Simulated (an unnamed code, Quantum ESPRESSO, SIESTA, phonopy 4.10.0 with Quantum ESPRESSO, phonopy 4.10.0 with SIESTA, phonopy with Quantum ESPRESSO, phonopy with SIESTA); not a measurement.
# Sn2C (Fm-3m): modes at Γ in several programs

Wanted: relaxed cell and Γ modes of Sn2C (Fm-3m), from more than one program.

Method: DFT LDA, plane waves, GBRV ultrasoft pseudopotentials (first level), in Quantum ESPRESSO 7.5.

This is a report of a sequence of runs, with most program output left out.

The structure was built from a prototype and need not be the compound's stable phase.

### Step 1. Set-up

The structure is cubic, space group Fm-3m (No. 225). Conventional cell: a = 5.764 Å, b = 5.764 Å, c = 5.764 Å, α = 90.00°, β = 90.00°, γ = 90.00°. C has 8 Sn at 2.50 Å nearest. Sn has 4 C at 2.50 Å nearest. Farther neighbours are not listed.

### Step 2. A probe with smearing

A cheap run with smearing and empty bands tells whether the crystal has a gap, which sets the smearing width and the k meshes later on.

This step: DFT LDA, scalar-relativistic, plane waves, PAW; PAW set soft_1 (unnamed code).

The input, input.yaml:

```yaml
crystal:
  lattice:
    - [0.0, 2.88213, 2.88213]
    - [2.88213, 0.0, 2.88213]
    - [2.88213, 2.88213, 0.0]
  atoms:
    - { symbol: C, position: [0.0, 0.0, 0.0] }
    - { symbol: Sn, position: [0.25, 0.25, 0.25] }
    - { symbol: Sn, position: [0.75, 0.75, 0.75] }
kpoints:
  mp_grid: { grid: [6, 6, 6] }
hamiltonian:
  xc: lda
  pseudopotentials: { kind: paw, paw: { folder: soft_1 }, xc_functional: pbe }
scf:
  occupations: { method: gaussian, width: 0.1 }
output:
  forces: true
  stress: true
  eigenvalues: true
```

Started as:

```sh
$ dft run input.yaml --threads 4 --pin off --max-ram 9216MiB --backend cpu --events-out ev --progress --plain --runs-dir out
```

Wall time 0.35 s (4 threads of Arm Neoverse V2, shared host); peak memory 0.28 GiB; 0.93 s of CPU time.

Worked out from the results:

* pressure: 26.48 GPa
* volume per atom: 15.96 Å³
* gap on the k-mesh: 0 eV

No gap opens on this mesh, so smearing is kept; the start stands at 26 GPa.

### Step 3. Relaxing the cell, Quantum ESPRESSO LDA

A level has its own equilibrium cell, which is sought here; levels that aren't relaxed below take the first one's cell. Plane waves with GBRV ultrasoft potentials: the basis doesn't move with the atoms and converges with the cutoff.

This step: DFT LDA, plane waves, GBRV ultrasoft pseudopotentials (Quantum ESPRESSO 7.5).

The input, relax.py:

```python
import os
import numpy as np
from ase.io import read, write
from ase.calculators.espresso import Espresso, EspressoProfile
from ase.constraints import FixSymmetry
from ase.optimize import BFGS
from ase.filters import FrechetCellFilter

def calculator(label):
    return Espresso(profile=EspressoProfile(command='mpirun -n 4 pw.x -nk 4', pseudo_dir=os.path.abspath('pseudo')), directory=label,
                    pseudopotentials={'C': 'C.upf', 'Sn': 'Sn.upf'}, kpts=(12, 12, 12),
                    input_data=dict(ecutwfc=61.0, ecutrho=366.0, occupations='smearing', smearing='fd', degauss=0.00735, conv_thr=1e-10,
                                    mixing_beta=0.7, electron_maxstep=200, tprnfor=True, tstress=True))

atoms = read('POSCAR')
atoms.set_constraint(FixSymmetry(atoms, symprec=1e-3))
atoms.calc = calculator('relax')
opt = BFGS(FrechetCellFilter(atoms), trajectory='relax.traj')
if not opt.run(fmax=0.002, steps=80):
    raise RuntimeError('relaxation not converged')
print('cell', atoms.cell.cellpar().round(4), 'volume per atom', round(atoms.get_volume() / len(atoms), 4))
```

The input, POSCAR:

```
C  Sn
 1.0000000000000000
     0.0000000000000000    2.8821300000000001    2.8821300000000001
     2.8821300000000001    0.0000000000000000    2.8821300000000001
     2.8821300000000001    2.8821300000000001    0.0000000000000000
 C   Sn 
   1   2
Direct
  0.0000000000000000  0.0000000000000000 -0.0000000000000000
  0.2500000000000000  0.2500000000000000  0.2500000000000000
  0.7500000000000000  0.7500000000000000  0.7500000000000000
```

Started as:

```sh
$ python relax.py
```

Step by step:

```
step  energy less that of the first step (eV)  volume (Å³)
   1                                   0.0000        47.88
   2                                  -0.2779        49.76
   3                                  -0.7999        57.41
   4                                  -0.8218        59.23
   5                                  -0.8230        59.65
   6                                  -0.8230        59.68
```

| conventional cell, symmetrised | before | after | change |
| --- | --- | --- | --- |
| a (Å) | 5.764 | 6.203 | +7.6 % |
| b (Å) | 5.764 | 6.203 | +7.6 % |
| c (Å) | 5.764 | 6.203 | +7.6 % |
| volume (Å³/atom) | 15.96 | 19.89 | +24.6 % |

The relaxed structure:

```
C Sn
1.0
     0.00000    3.10165    3.10165
     3.10165    0.00000    3.10165
     3.10165    3.10165    0.00000
C Sn
1 2
Cartesian
  0.0000 0.0000 0.0000
  1.5508 1.5508 1.5508
  4.6525 4.6525 4.6525
```

Worked out from the results:

- volume per atom: 19.89 Å³

The cutoff is raised for this step, since the stress converges more slowly than the forces and a low one would shrink the cell.

### Step 4. Displaced cells, Quantum ESPRESSO LDA (own cell)

At the zone centre all cells move alike, so single atoms of the unit cell are moved, by 0.02 Å along the few directions that symmetry leaves unlike.

The input, forces.py:

```python
import os
import numpy as np
from ase.io import read, write
from ase.calculators.espresso import Espresso, EspressoProfile
from glob import glob

def calculator(label):
    return Espresso(profile=EspressoProfile(command='mpirun -n 4 pw.x -nk 4', pseudo_dir=os.path.abspath('pseudo')), directory=label,
                    pseudopotentials={'C': 'C.upf', 'Sn': 'Sn.upf'}, kpts=(12, 12, 12),
                    input_data=dict(ecutwfc=45.0, ecutrho=270.0, occupations='smearing', smearing='fd', degauss=0.00735, conv_thr=1e-10,
                                    mixing_beta=0.7, electron_maxstep=200, tprnfor=True, tstress=False))

forces = []
for name in sorted(glob('POSCAR-*')):
    atoms = read(name, format='vasp')
    atoms.calc = calculator(name.replace('POSCAR', 'disp'))
    forces.append(atoms.get_forces())
    print(name, 'energy', round(atoms.get_potential_energy(), 6), 'eV  largest force', round(float(abs(forces[-1]).max()), 5), 'eV/A', flush=True)
np.save('forces.npy', np.array(forces))
```

The input, POSCAR:

```
C  Sn
 1.0000000000000000
     0.0000000000000000    3.1016499999999998    3.1016500000000007
     3.1016500000000011    0.0000000000000000    3.1016499999999994
     3.1016500000000011    3.1016499999999989    0.0000000000000000
 C   Sn 
   1   2
Direct
  0.0000000000000000  0.0000000000000000  0.0000000000000000
  0.2500000000000000  0.2500000000000000  0.2500000000000000
  0.7500000000000000  0.7499999999999999  0.7500000000000001
```

The input, displace.py:

```python
import phonopy
from phonopy.interface.calculator import read_crystal_structure, write_supercells_with_displacements

cell, info = read_crystal_structure('POSCAR', interface_mode='vasp')
ph = phonopy.Phonopy(cell, supercell_matrix=[1, 1, 1], primitive_matrix='P')
ph.generate_displacements(distance=0.02)
write_supercells_with_displacements('vasp', ph.supercell, ph.supercells_with_displacements)
ph.save('phonopy_disp.yaml')
print(len(ph.supercells_with_displacements), 'displaced supercells of', len(ph.supercell), 'atoms')
```

Started as:

```sh
$ python displace.py
$ python forces.py
```

The largest force components lie between 0.0053 and 0.048 eV/Å. The forces are taken at 45 Ry, well under the cutoff of the relaxation, so they carry a larger basis error.

### Step 5. Force constants by phonopy, Quantum ESPRESSO LDA (own cell)

Forces over shifts give the constants, symmetry fills in the rest, and the drift of the forces is removed so that the acoustic modes vanish at Γ.

The input, phonons.py:

```python
import numpy as np
import phonopy

ph = phonopy.load('phonopy_disp.yaml', produce_fc=False, is_nac=False)
f = np.load('forces.npy')
ph.forces = f - f.mean(axis=1, keepdims=True)
ph.produce_force_constants()
ph.symmetrize_force_constants()
ph.run_qpoints([[0, 0, 0]])
print('THz', np.round(ph.qpoints.frequencies[0], 3))
ph.set_irreps([0, 0, 0], degeneracy_tolerance=0.05)
ph.show_irreps()
```

Started as:

```sh
$ python phonons.py
```

Worked out from the results:

```
highest optical zone-centre mode (no LO-TO term) : 122.4 cm⁻¹
lowest optical zone-centre mode                  : -94.07 cm⁻¹
```

No LO-TO term; unit eigenvectors of the mass-weighted matrix. Modes at Γ, with each element's share of the kinetic energy (negative means imaginary):

```csv
mode,frequency (cm⁻¹),symmetry,C %,Sn %
1,-94.1,T1u,95,5
2,-94.1,T1u,95,5
3,-94.1,T1u,95,5
4,0.0,T1u,5,95
5,0.0,T1u,5,95
6,0.0,T1u,5,95
7,122.4,T2g,0,100
8,122.4,T2g,0,100
9,122.4,T2g,0,100
```

Displacements in mode 1 (-94.1 cm⁻¹), the largest set to 1:
```
C1   0.00 -0.05  1.00
Sn2  0.00  0.00 -0.05
Sn3  0.00  0.00 -0.05
```

Displacements in mode 9 (122.4 cm⁻¹), the largest set to 1:
```
C1   0.00  0.00  0.00
Sn2  0.00  0.00  1.00
Sn3  0.00  0.00 -1.00
```

The lowest optical mode at Γ is imaginary, 94i cm⁻¹.

### Step 6. Forces on displaced atoms, SIESTA LDA TZP

Strictly confined atomic orbitals (TZP) keep the basis small; forces then carry an error of the basis and a ripple from the real-space grid.

This step: DFT LDA, numerical atomic orbitals (TZP), PseudoDojo norm-conserving pseudopotentials converted to PSML (SIESTA 5.4.2).

The input, forces.py:

```python
import os
import numpy as np
from ase.io import read, write
from ase.units import Rydberg
from ase.calculators.siesta import Siesta
from ase.calculators.siesta.parameters import Species
from glob import glob

def calculator(label):
    return Siesta(label='siesta', directory=label, command='mpirun -n 4 siesta < PREFIX.fdf > PREFIX.out', xc='PW92', basis_set='TZP',
                  energy_shift=0.01 * Rydberg, mesh_cutoff=800 * Rydberg, spin='non-polarized', pseudo_path=os.path.abspath('pseudo'), symlink_pseudos=True,
                  species=[Species(symbol=e, basis_set='TZP', pseudopotential=e + '.psml') for e in ['C', 'Sn']],
                  fdf_arguments={'kgrid.MonkhorstPack': ['12 0 0 0.0', '0 12 0 0.0', '0 0 12 0.0'], 'SCF.DM.Tolerance': 1e-6, 'MaxSCFIterations': 200, 'SCF.MustConverge': True,
                                 'ElectronicTemperature': '0.1 eV', 'SCF.Mixer.Weight': 0.2, 'SCF.Mixer.History': 8, 'Diag.ParallelOverK': True,
                                 'Grid.CellSampling': ['0.5 0.5 0.0', '0.5 0.0 0.5', '0.0 0.5 0.5']})

forces = []
for name in sorted(glob('POSCAR-*')):
    atoms = read(name, format='vasp')
    atoms.calc = calculator(name.replace('POSCAR', 'disp'))
    forces.append(atoms.get_forces())
    print(name, 'energy', round(atoms.get_potential_energy(), 6), 'eV  largest force', round(float(abs(forces[-1]).max()), 5), 'eV/A', flush=True)
np.save('forces.npy', np.array(forces))
```

POSCAR is that of step 4.

displace.py is that of step 4.

Started as:

```sh
$ python displace.py
$ python forces.py
```

Numbers from this step:

```yaml
net_force_left_over_by_displaced_cell: 0.00119, 4.00e-5 eV/Å
```

The largest force components lie between 0.0010 and 0.053 eV/Å; forces this small want a tight SCF. The forces don't sum to zero: up to 0.0012 eV/Å is left over, a ripple of the grid that the frequencies inherit.

### Step 7. Force constants by phonopy, SIESTA LDA TZP

phonons.py is that of step 5.

Started as:

```sh
$ python phonons.py
```

Numbers from this step:

- highest optical zone-centre mode (no LO-TO term): 130.0 cm⁻¹
- lowest optical zone-centre mode: 48.94 cm⁻¹

No LO-TO term; unit eigenvectors of the mass-weighted matrix. The modes at Γ (shares of kinetic energy by element, %):

| mode | frequency (cm⁻¹) | symmetry | C % | Sn % |
| --- | --- | --- | --- | --- |
| 1 | 0.0 | T1u | 5 | 95 |
| 2 | 0.0 | T1u | 5 | 95 |
| 3 | 0.0 | T1u | 5 | 95 |
| 4 | 48.9 | T1u | 95 | 5 |
| 5 | 48.9 | T1u | 95 | 5 |
| 6 | 48.9 | T1u | 95 | 5 |
| 7 | 130.0 | T2g | 0 | 100 |
| 8 | 130.0 | T2g | 0 | 100 |
| 9 | 130.0 | T2g | 0 | 100 |

Displacements in mode 4 (48.9 cm⁻¹), the largest set to 1:
```
C1   0.00 -0.08  1.00
Sn2  0.00  0.00 -0.05
Sn3  0.00  0.00 -0.05
```

Displacements in mode 9 (130.0 cm⁻¹), the largest set to 1:
```
C1   0.00  0.00  0.00
Sn2 -0.01  1.00 -0.01
Sn3  0.01 -1.00  0.01
```

The highest optical mode goes from 122 cm⁻¹ in the first level to 130 cm⁻¹ in the same cell. The imaginary modes of the first level are gone.

### Step 8. Side by side: Quantum ESPRESSO LDA GBRV ultrasoft 45 (own cell) and SIESTA LDA TZP

Both runs label their modes, so like is set beside like.

The SIESTA run has an energy shift of 0.01 Ry.

Worked out from the results:

```yaml
root_mean_square_difference: 101.3 cm⁻¹
largest_difference: 143.0 cm⁻¹
```

Optical modes, paired by symmetry label. Frequencies side by side, by row:

| q (reciprocal lattice) | mode | Quantum ESPRESSO LDA GBRV ultrasoft 45 (own cell) (cm⁻¹) | SIESTA LDA TZP (cm⁻¹) |
| --- | --- | --- | --- |
| 0 0 0 | 1 | -94.07 | 48.94 |
| 0 0 0 | 2 | -94.07 | 48.94 |
| 0 0 0 | 3 | -94.07 | 48.94 |
| 0 0 0 | 7 | 122.4 | 130 |
| 0 0 0 | 8 | 122.4 | 130 |
| 0 0 0 | 9 | 122.4 | 130 |

The largest difference on the solved modes is 143.0 cm⁻¹, 117 % of the first level's highest frequency, on a mode that goes from 94i to 49 cm⁻¹.

### Step 9. Forces on displaced atoms, SIESTA LDA DZP

Strictly confined atomic orbitals (DZP) keep the basis small; forces then carry an error of the basis and a ripple from the real-space grid.

This step: DFT LDA, numerical atomic orbitals (DZP), PseudoDojo norm-conserving pseudopotentials converted to PSML (SIESTA 5.4.2).

forces.py, as its differences from that of step 6:

```diff
@@ -9,5 +9,5 @@
 def calculator(label):
-    return Siesta(label='siesta', directory=label, command='mpirun -n 4 siesta < PREFIX.fdf > PREFIX.out', xc='PW92', basis_set='TZP',
-                  energy_shift=0.01 * Rydberg, mesh_cutoff=800 * Rydberg, spin='non-polarized', pseudo_path=os.path.abspath('pseudo'), symlink_pseudos=True,
-                  species=[Species(symbol=e, basis_set='TZP', pseudopotential=e + '.psml') for e in ['C', 'Sn']],
+    return Siesta(label='siesta', directory=label, command='mpirun -n 4 siesta < PREFIX.fdf > PREFIX.out', xc='PW92', basis_set='DZP',
+                  energy_shift=0.002 * Rydberg, mesh_cutoff=800 * Rydberg, spin='non-polarized', pseudo_path=os.path.abspath('pseudo'), symlink_pseudos=True,
+                  species=[Species(symbol=e, basis_set='DZP', pseudopotential=e + '.psml') for e in ['C', 'Sn']],
                   fdf_arguments={'kgrid.MonkhorstPack': ['12 0 0 0.0', '0 12 0 0.0', '0 0 12 0.0'], 'SCF.DM.Tolerance': 1e-6, 'MaxSCFIterations': 200, 'SCF.MustConverge': True,
```

POSCAR is that of step 6.

displace.py is that of step 6.

Started as:

```sh
$ python displace.py
$ python forces.py
```

Numbers from this step:

```yaml
net_force_left_over_by_displaced_cell: 1.80e-4, 1.70e-4 eV/Å
```

The largest force components lie between 0.0032 and 0.055 eV/Å; forces this small want a tight SCF.

### Step 10. From forces to phonons, SIESTA LDA DZP

phonons.py is that of step 7.

Started as:

```sh
$ python phonons.py
```

Numbers from this step:

* highest optical zone-centre mode (no LO-TO term): 132.6 cm⁻¹
* lowest optical zone-centre mode: 72.32 cm⁻¹

No LO-TO term; unit eigenvectors of the mass-weighted matrix. Modes at Γ, with each element's share of the kinetic energy:

```csv
mode,frequency (cm⁻¹),symmetry,C %,Sn %
1,0.0,T1u,5,95
2,0.0,T1u,5,95
3,0.0,T1u,5,95
4,72.3,T1u,95,5
5,72.3,T1u,95,5
6,72.3,T1u,95,5
7,132.6,T2g,0,100
8,132.6,T2g,0,100
9,132.6,T2g,0,100
```

Displacements in mode 4 (72.3 cm⁻¹), the largest set to 1:
```
C1   0.00  0.00  1.00
Sn2  0.00  0.00 -0.05
Sn3  0.00  0.00 -0.05
```

Displacements in mode 9 (132.6 cm⁻¹), the largest set to 1:
```
C1   0.00  0.00  0.00
Sn2  0.77 -0.02 -1.00
Sn3 -0.77  0.02  1.00
```

The highest optical mode goes from 122 cm⁻¹ in the first level to 133 cm⁻¹ in the same cell. The imaginary modes of the first level are gone.

### Step 11. The two compared: Quantum ESPRESSO LDA GBRV ultrasoft 45 (own cell) and SIESTA LDA DZP

The SIESTA run has an energy shift of 0.002 Ry.

Worked out from the results:

- root-mean-square difference: 117.9 cm⁻¹
- largest difference: 166.4 cm⁻¹

Optical modes, paired by symmetry label. Frequencies side by side, by row:

| q (reciprocal lattice) | mode | Quantum ESPRESSO LDA GBRV ultrasoft 45 (own cell) (cm⁻¹) | SIESTA LDA DZP (cm⁻¹) |
| --- | --- | --- | --- |
| 0 0 0 | 1 | -94.07 | 72.32 |
| 0 0 0 | 2 | -94.07 | 72.32 |
| 0 0 0 | 3 | -94.07 | 72.32 |
| 0 0 0 | 7 | 122.4 | 132.6 |
| 0 0 0 | 8 | 122.4 | 132.6 |
| 0 0 0 | 9 | 122.4 | 132.6 |

The largest difference on the solved modes is 166.4 cm⁻¹, 136 % of the first level's highest frequency, on a mode that goes from 94i to 72 cm⁻¹.

### Step 12. The ladder

Results are set side by side.

Optical modes at the zone centre, no LO-TO term. Levels:

```csv
level,volume (Å³/atom),highest (cm⁻¹),median (cm⁻¹),lowest optical (cm⁻¹),imaginary modes
Quantum ESPRESSO LDA GBRV ultrasoft 45 (own cell),19.89,122.4,14.2,-94.1,3
SIESTA LDA TZP,19.89,130,89.5,48.9,0
SIESTA LDA DZP,19.89,132.6,102.5,72.3,0
```

The highest mode spans 122.4 to 132.6 cm⁻¹ over the rows.

### Step 13. What came out

| Quantity | Value |
| --- | --- |
| space group after relaxation | Fm-3m |
| highest and lowest optical mode, Quantum ESPRESSO LDA GBRV ultrasoft 45 (own cell) | 122 and -94 cm⁻¹ |
| highest and lowest optical mode, SIESTA LDA TZP | 130 and 49 cm⁻¹ |
| highest and lowest optical mode, SIESTA LDA DZP | 133 and 72 cm⁻¹ |
| highest optical zone-centre mode (no LO-TO term) (first level) | 122.4 cm⁻¹ |

With Quantum ESPRESSO LDA the optical modes of Sn2C at the zone centre run from 94i to 122 cm⁻¹, so the structure is a saddle point at this level. In the first level's cell, SIESTA LDA TZP misses Quantum ESPRESSO LDA GBRV ultrasoft 45 by 83 %, and SIESTA LDA DZP, the farthest, misses it by 96 % of its highest frequency (root mean square). SIESTA LDA TZP and SIESTA LDA DZP stand 14 % apart by the same measure, nearer to each other than either is to the first. Imaginary modes count as negative numbers here; near zero a small change of the force constants moves a frequency far, so these shares overstate differences in soft modes and another measure could rank the levels otherwise. The forces of SIESTA LDA TZP don't sum to zero, a ripple of the grid, which takes part in the differences above. Only Quantum ESPRESSO LDA GBRV ultrasoft 45 (own cell) has imaginary modes at the zone centre. These are harmonic frequencies at zero temperature: anharmonic shifts and linewidths and thermal expansion are left out. In a metal the frequencies hang on the k mesh and the smearing, most of all near Kohn anomalies. The unnamed code's run uses PAW files made for PBE under another functional. The structure is a hypothetical one, built on a prototype. The electrons are smeared by 0.1 eV in the forces, which acts like an electron temperature; in a metal or semimetal, modes can move by several per cent with it and with the k mesh.

[Host names and launcher messages were left out of these logs when they were recorded.]

[Logs are printed without paths, hosts, clocks, repeated set-up lines and the standing remarks that a program may print on its own settings, such as how far it seeks lower states.]

[Hosts, paths, dates, database ids (printed as entryN), source tags and the programs' standing remarks are cut or masked in the printed files.]
